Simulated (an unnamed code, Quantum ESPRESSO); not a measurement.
# Work function of Pd(100), 7 layers, part 2 of 6

How much energy does it take to lift an electron out of Pd(100), 7 layers, and how far do the settings matter?

Quantum ESPRESSO 7.5; plane-wave DFT, PBE, GBRV ultrasoft pseudopotentials; cross-check by the unnamed code with PAW datasets.

So far. Step 2 (Relaxation with pw.x): The relaxation lowers the energy by 5 meV an atom. On the free atoms the largest force ends at 0.017 eV/Å.

### 3. SCF with pw.x

The work function is the vacuum level less the Fermi level, so the run needs a vacuum wide enough for a flat potential.

Contents of scf.in:

```
&control
  prefix = 'scf'
  outdir = './out'
  pseudo_dir = './pseudo'
  calculation = 'scf'
  tprnfor = .true.
/
&system
  ibrav = 0
  nat = 7
  ntyp = 1
  ecutwfc = 40
  ecutrho = 200
  occupations = 'smearing'
  smearing = 'mv'
  degauss = 0.02
/
&electrons
  conv_thr = 1e-07
  mixing_beta = 0.4
  electron_maxstep = 120
  mixing_mode = 'local-TF'
/
ATOMIC_SPECIES
  Pd  106.4200  pd_pbe_v1.4.uspp.F.UPF
CELL_PARAMETERS angstrom
  2.75064537881567 0.00000000000000 0.00000000000000
  0.00000000000000 2.75064537881567 0.00000000000000
  0.00000000000000 0.00000000000000 27.67000000000000
ATOMIC_POSITIONS crystal
  Pd  0.000000000000 0.000000000000 0.285139742700
  Pd  0.500000000000 0.500000000000 0.357044993000
  Pd  0.000000000000 0.000000000000 0.429707264200
  Pd  0.500000000000 0.500000000000 0.500000000000
  Pd  0.000000000000 0.000000000000 0.570292735800
  Pd  0.500000000000 0.500000000000 0.642955007000
  Pd  0.000000000000 0.000000000000 0.714860257300
K_POINTS automatic
  10 10 1 0 0 0
```

Started as:

```
OMP_NUM_THREADS=1 mpirun -n 8 pw.x -nk 4 -in scf.in > scf.out
```

Log:

```text
[banner, memory and clock lines left out]
Program PWSCF v.7.5 starts
[citation notice left out]

[...]
Message from routine setup:
[...]
bravais-lattice index     =            0
     lattice parameter (alat)  =       5.1980  a.u.
     unit-cell volume          =    1412.7814 (a.u.)^3
     number of atoms/cell      =            7
     number of atomic types    =            1
     number of electrons       =       112.00
     number of Kohn-Sham states=           67
     kinetic-energy cutoff     =      40.0000  Ry
     charge density cutoff     =     200.0000  Ry
     scf convergence threshold =      1.0E-07
     mixing beta               =       0.4000
     number of iterations used =            8  local-TF  mixing
     Exchange-correlation=  SLA  PW   PBX  PBC
                           (   1   4   3   4   0   0   0)

[...]
PseudoPot. # 1 for Pd read from file:
     ./pseudo/pd_pbe_v1.4.uspp.F.UPF
     Pseudo is Ultrasoft + core correction, Zval = 16.0
     Generated by new atomic code, or converted to UPF format
     Using radial grid of  887 points,  6 beta functions with:
                l(1) =   0
                l(2) =   0
                l(3) =   1
                l(4) =   1
                l(5) =   2
                l(6) =   2
     Q(r) pseudized with  8 coefficients,  rinner =    1.130   1.130   1.130
                                                       1.130   1.130

     atomic species   valence    mass     pseudopotential
     Pd               16.00   106.42000     Pd( 1.00)

     16 Sym. Ops., with inversion, found

[...]
number of k points=    21  Marzari-Vanderbilt smearing, width (Ry)=  0.0200
[...]
Dense  grid:    67511 G-vectors     FFT dimensions: (  24,  24, 240)

     Smooth grid:    48415 G-vectors     FFT dimensions: (  24,  24, 216)

     Initial potential from superposition of free atoms

     starting charge     108.5000, renormalised to     112.0000

     negative rho (up, down):  5.408E-01 0.000E+00
     Starting wfcs are   84 randomized atomic wfcs

     Self-consistent Calculation

     iteration #  1     ecut=    40.00 Ry     beta= 0.40
     Davidson diagonalization with overlap
     ethr =  1.00E-02,  avg # of iterations =  7.2

     negative rho (up, down):  5.364E-01 0.000E+00

     total energy              =   -1390.50639570 Ry
     estimated scf accuracy    <      26.82020543 Ry

     iteration #  2     ecut=    40.00 Ry     beta= 0.40
[...]
negative rho (up, down):  5.286E-01 0.000E+00

[...]
total energy              =   -1390.74852981 Ry
     estimated scf accuracy    <       2.57429577 Ry

     iteration #  3     ecut=    40.00 Ry     beta= 0.40
[...]
negative rho (up, down):  5.353E-01 0.000E+00

[...]
total energy              =   -1390.75268661 Ry
     estimated scf accuracy    <       1.45338322 Ry

     iteration #  4     ecut=    40.00 Ry     beta= 0.40
[...]
negative rho (up, down):  5.375E-01 0.000E+00

[...]
total energy              =   -1390.79788029 Ry
     estimated scf accuracy    <       0.24219100 Ry

     iteration #  5     ecut=    40.00 Ry     beta= 0.40
[...]
negative rho (up, down):  5.406E-01 0.000E+00

[...]
total energy              =   -1390.80687872 Ry
     estimated scf accuracy    <       0.01854170 Ry

     iteration #  6     ecut=    40.00 Ry     beta= 0.40
[...]
negative rho (up, down):  5.490E-01 0.000E+00

[...]
total energy              =   -1390.80698848 Ry
     estimated scf accuracy    <       0.00347786 Ry

[...]
iteration # 11     ecut=    40.00 Ry     beta= 0.40
[...]
negative rho (up, down):  5.461E-01 0.000E+00

[...]
total energy              =   -1390.80718746 Ry
     estimated scf accuracy    <       0.00000243 Ry

     iteration # 12     ecut=    40.00 Ry     beta= 0.40
[...]
negative rho (up, down):  5.459E-01 0.000E+00

[...]
total energy              =   -1390.80718512 Ry
     estimated scf accuracy    <       0.00000134 Ry

     iteration # 13     ecut=    40.00 Ry     beta= 0.40
[...]
negative rho (up, down):  5.459E-01 0.000E+00

[...]
total energy              =   -1390.80718510 Ry
     estimated scf accuracy    <       0.00000026 Ry

     iteration # 14     ecut=    40.00 Ry     beta= 0.40
[...]
negative rho (up, down):  5.458E-01 0.000E+00

[...]
End of self-consistent calculation

          k = 0.0000 0.0000 0.0000 (  6081 PWs)   bands (ev):

   -43.3906 -43.2948 -43.1935 -43.1778 -43.1778 -43.1278 -43.1278 -43.1161
   -43.0760 -43.0760 -43.0618 -43.0259 -43.0259 -43.0218 -43.0218 -42.6437
   -42.6437 -42.6437 -42.6437 -42.5384 -42.5384  -0.2288   0.4744   1.2663
     1.4201   1.6820   1.7233   2.0325   2.1807   2.2126   2.3630   2.7716
     3.2285   3.5256   3.6993   3.9721   3.9721   4.3865   4.3865   4.8386
     4.8443   4.8443   4.8832   5.1469   5.2666   5.4246   5.4246   5.5146
     5.7536   5.8082   5.9576   6.0746   6.0746   6.1706   6.4155   6.5463
     6.5463   6.6081   6.6328   6.8216   6.8216   7.2596   8.5397   9.4131
    11.4323  11.9393  12.8305

          k = 0.0000 0.1000 0.0000 (  6065 PWs)   bands (ev):

   -43.3832 -43.2988 -43.2113 -43.1891 -43.1731 -43.1390 -43.1276 -43.1252
   -43.0773 -43.0756 -43.0748 -43.0443 -43.0369 -43.0249 -43.0215 -42.6640
   -42.6640 -42.6422 -42.6422 -42.5366 -42.5366   0.0055   0.6858   1.4472
     1.5632   1.8300   1.8682   2.1764   2.3318   2.3341   2.5274   2.8902
     3.3096   3.5834   3.8016   3.9314   4.0272   4.2606   4.3364   4.3869
     4.7045   4.7779   5.1182   5.1193   5.2524   5.2596   5.3207   5.4530
     5.6948   5.7258   5.7844   5.9346   5.9711   6.1931   6.2552   6.3388
     6.5049   6.5114   6.6354   6.6850   6.8158   7.9272   9.1807  10.1820
    11.6392  12.1729  13.0382

[...]
the Fermi energy is     6.6414 ev

!    total energy              =   -1390.80718518 Ry
     estimated scf accuracy    <       0.00000001 Ry
     smearing contrib. (-TS)   =       0.00127508 Ry
     internal energy E=F+TS    =   -1390.80846026 Ry

     The total energy is F=E-TS. E is the sum of the following terms:
     one-electron contribution =  -13174.08233823 Ry
     hartree contribution      =    6634.89098302 Ry
     xc contribution           =    -219.39259163 Ry
     ewald contribution        =    5367.77548659 Ry

     convergence has been achieved in  14 iterations

     negative rho (up, down):  5.458E-01 0.000E+00

     Forces acting on atoms (cartesian axes, Ry/au):

     atom    1 type  1   force =     0.00000000    0.00000000    0.00044882
     atom    2 type  1   force =     0.00000000    0.00000000   -0.00069683
     atom    3 type  1   force =     0.00000000    0.00000000   -0.01420914
     atom    4 type  1   force =     0.00000000    0.00000000    0.00000000
     atom    5 type  1   force =     0.00000000    0.00000000    0.01420914
     atom    6 type  1   force =     0.00000000    0.00000000    0.00069683
     atom    7 type  1   force =     0.00000000    0.00000000   -0.00044882

     Total force =     0.020129     Total SCF correction =     0.000340

[...]
```

Hardware: 8 MPI ranks of Arm Neoverse V2, shared host.

The run needed 14 iterations to bring the estimated error under 1e-07 Ry; the largest force on any atom, held or free, is 0.37 eV/Å.

### 4. Potential by pp.x

The vacuum level is read from the electrostatic potential (plot_num = 11), averaged over planes.

Contents of pot.in:

```
&inputpp
  prefix = 'scf'
  outdir = './out'
  filplot = 'pot.dat'
  plot_num = 11
/
```

Started as:

```
OMP_NUM_THREADS=1 mpirun -n 8 pp.x -in pot.in > pot.out
```

Log:

```text
[banner, memory and clock lines left out]
Program POST-PROC v.7.5 starts

          URL

     ./out/scf.save/

     IMPORTANT: XC functional enforced from input :
     Exchange-correlation= PBE
                           (   1   4   3   4   0   0   0)
     Any further DFT definition will be discarded
     Please, verify this is what you really want

     negative rho (up, down):  5.458E-01 0.000E+00

     Calling punch_plot, plot_num =  11
     Writing data to file  pot.dat
     Message from routine chdens:
     namelist plot not found or invalid, exiting
```

Numbers from this step:

| Quantity | Value |
| --- | --- |
| work function of the upper face | 5.123 eV |
| slope of the potential above | 2.02e-4 eV/Å |
| upper vacuum line continued to the top atoms, over the Fermi level | 5.122 eV |
| work function of the lower face | 5.124 eV |
| slope of the potential below | -1.41e-4 eV/Å |
| lower vacuum line continued to the bottom atoms, over the Fermi level | 5.123 eV |

The potential energy, planar mean oscillates, so the rows of the table below give means over windows of 1.96 Å about each position, cut where the curve ends. Its maxima inside the range that stand out by 2 % of the span (Å: eV): 8.9: -0.792, 10.8: -0.906, 12.9: -1.66, 14.8: -1.66, 16.8: -0.906, 18.8: -0.792. Its minima: 7.8: -9.59, 9.9: -9.71, 11.9: -9.82, 13.8: -9.84, 15.8: -9.82, 17.8: -9.71, 19.8: -9.59.

Electrostatic potential energy of an electron; zero at the Fermi level. The potential energy, planar mean by z; means over each step:

| z (Å) | potential energy, planar mean (eV) |
| --- | --- |
| 0.98 | 5.12 |
| 2.94 | 5.12 |
| 4.90 | 5.08 |
| 6.86 | -0.190 |
| 8.82 | -5.48 |
| 10.78 | -5.54 |
| 12.74 | -6.05 |
| 14.70 | -6.05 |
| 16.66 | -5.55 |
| 18.62 | -5.50 |
| 20.58 | -1.86 |
| 22.54 | 5.05 |
| 24.50 | 5.12 |
| 26.46 | 5.12 |

Electrostatic potential energy in the ca plane at fractional y = 0.000, with atoms of Pd within 0.2 Å of it. With pseudopotentials it is smooth inside the atoms' cores, unlike the true potential.

Values in eV, 5 rows by 16 columns, each cell a mean:
```
 -5   3 -10 -29  -6   3 -13 -28  -3   3 -13 -28  -2   5   5   5
  1   2  -1 -11   0   1  -2 -10   1   2  -2 -10   2   5   5   5
  2   1   2  -1   2   1   1  -1   2   1   1  -1   4   5   5   5
 -1   2  -4 -19  -2   2  -7 -19   0   2  -6 -18   1   5   5   5
 -7   4 -12 -31  -7   3 -16 -30  -4   4 -15 -30  -4   5   5   5
```
Columns run along c (16.0 Å, from fractional 0.32 to 0.90 of the cell; values clipped at the 3rd and 97th percentile), rows up along a (2.8 Å). Atoms in or near the plane, at fractional coordinates: Pd at (0.43, 0.00), Pd at (0.57, 0.00), Pd at (0.71, 0.00).

The vacuum is flat to 0.2 meV/Å, so its level is well defined. Inside the slab the curve depends on the local part of the pseudopotentials; only the vacuum level has a meaning of its own.

### 5. Planar and running averages

A running mean over one period damps the atomic wiggles and leaves the mean of this pseudopotential's potential.

Contents of avg.in:

```
1
pot.dat
1.0
569
3
3.6755173124
```

Started as:

```
OMP_NUM_THREADS=1 average.x < avg.in > avg.out
```

Log:

```text
[banner, memory and clock lines left out]
Program AVERAGE v.7.5 starts

          URL

     Reading header from file  pot.dat
     Reading data from file  pot.dat
     Output written to file avg.dat

[...]
```

Hardware: 1 MPI rank.

This step gave:

```
average.x's running mean inside the slab, on the run's own zero                  : 0.7528 eV
mean potential by an exact Fourier window inside the slab, on the run's own zero : 0.7515 eV
```

The potential energy (planar mean) oscillates, so the rows of the table below give means over windows of 1.99 Å about each position, cut where the curve ends. Its maxima inside the range that stand out by 2 % of the span (Å: eV): 8.9: -0.820, 10.8: -0.886, 12.9: -1.60, 14.8: -1.60, 16.8: -0.835, 18.8: -0.806. Its minima: 7.9: -9.64, 9.9: -9.70, 11.9: -9.82, 13.9: -9.83, 15.8: -9.81, 17.8: -9.73, 19.8: -9.64.

Electrostatic potential energy of an electron; zero at the Fermi level; window 1.9450 Å. The potential energy by z; means over each step:

| z (Å) | planar mean (eV) | running mean (eV) |
| --- | --- | --- |
| 0.99 | 5.12 | 5.12 |
| 2.98 | 5.12 | 5.12 |
| 4.97 | 5.07 | 5.00 |
| 6.96 | -0.985 | -0.784 |
| 8.95 | -5.55 | -5.54 |
| 10.94 | -5.60 | -5.65 |
| 12.93 | -6.10 | -6.02 |
| 14.92 | -6.10 | -6.01 |
| 16.91 | -5.60 | -5.64 |
| 18.90 | -5.54 | -5.50 |
| 20.89 | 0.394 | 0.173 |
| 22.88 | 5.09 | 5.05 |
| 24.87 | 5.12 | 5.12 |
| 26.86 | 5.12 | 5.12 |

Where the running mean is not flat inside, average.x's window, rounded to the grid, doesn't match the spacings there.

### 6. Valence density

The density shows how far the electrons spill into the vacuum.

Contents of rho.in:

```
&inputpp
  prefix = 'scf'
  outdir = './out'
  filplot = 'rho.dat'
  plot_num = 0
/
```

Started as:

```
OMP_NUM_THREADS=1 mpirun -n 8 pp.x -in rho.in > rho.out
```

Log:

```text
[banner, memory and clock lines left out]
Program POST-PROC v.7.5 starts

          URL

     ./out/scf.save/

     IMPORTANT: XC functional enforced from input :
     Exchange-correlation= PBE
                           (   1   4   3   4   0   0   0)
     Any further DFT definition will be discarded
     Please, verify this is what you really want

     negative rho (up, down):  5.458E-01 0.000E+00

     Calling punch_plot, plot_num =   0
     Writing data to file  rho.dat
     Message from routine chdens:
     namelist plot not found or invalid, exiting
```

This step gave:

| Item | Value |
| --- | --- |
| electrons by integration | 112.0 e |

The valence density, planar mean oscillates, so the rows of the table below give means over windows of 1 Å about each position, cut where the curve ends. Its maxima inside the range that stand out by 2 % of the span (Å: e/Å³): 7.7: 1.76, 8.1: 1.77, 9.7: 1.77, 10.0: 1.78, 11.8: 1.77, 14.0: 1.77, 15.9: 1.77, 17.6: 1.78, 18.0: 1.77, 19.6: 1.77, 19.9: 1.76. Its minima: 7.8: 1.71, 8.9: 0.334, 9.9: 1.74, 10.8: 0.326, 12.9: 0.362, 14.8: 0.362, 16.8: 0.326, 17.8: 1.74, 18.8: 0.334, 19.8: 1.71.

Mean over planes. Table of valence density, planar mean by z; means over each step:

z (Å), valence density, planar mean (e/Å³) and a bar:
```
        4       0.00 
        5       0.00 
        6       0.02 
        7       0.39 ########
        8       1.53 ##############################
        9       0.60 ############
       10       1.53 ##############################
       11       0.57 ###########
       12       1.54 ##############################
       13       0.66 #############
       14       1.50 #############################
       15       0.71 ##############
       16       1.43 ############################
       17       0.66 #############
       18       1.44 ############################
       19       0.69 #############
       20       1.41 ############################
       21       0.12 ##
       22       0.01 
       23       0.00 
       24       0.00
```

Valence density in the ca plane at fractional y = 0.000, with atoms of Pd within 0.2 Å of it. It is the smooth field of the valence electrons, not physical close to the nuclei.

Ten even steps from '0' (-0.96 × 1e0 e/Å³) to '9' (8.16 × 1e0 e/Å³), each cell a mean:
```
31111113989311111159972111111699721111111111
11111112464111111125631111111256311111111111
11111111111111111111111111111111111111111111
11111111111111111111111111111111111111111111
11111111111111111111111111111111111111111111
11111111232111111123321111111233211111111111
21111113897211111149952111111499521111111111
31111114909311111276282111112753921111111111
```
Columns run along c (16.0 Å, from fractional 0.32 to 0.90 of the cell), rows up along a (2.8 Å). Atoms in or near the plane, at fractional coordinates: Pd at (0.43, 0.00), Pd at (0.57, 0.00), Pd at (0.71, 0.00).

The density integrates to 112.000 electrons, as the 112 of the input ask.

(Continued in part 3 of 6.)

[Logs are printed without paths, hosts, clocks, repeated set-up lines and the standing remarks that a program may print on its own settings, such as how far it seeks lower states.]

[Hosts, paths, dates, database ids (printed as entryN), source tags and the programs' standing remarks are cut or masked in the printed files.]

[Maps of the electrostatic potential energy from the unnamed code leave out the sawtooth potential of an applied field or a dipole correction, so their vacuum need not be flat; planar profiles and work functions include it.]
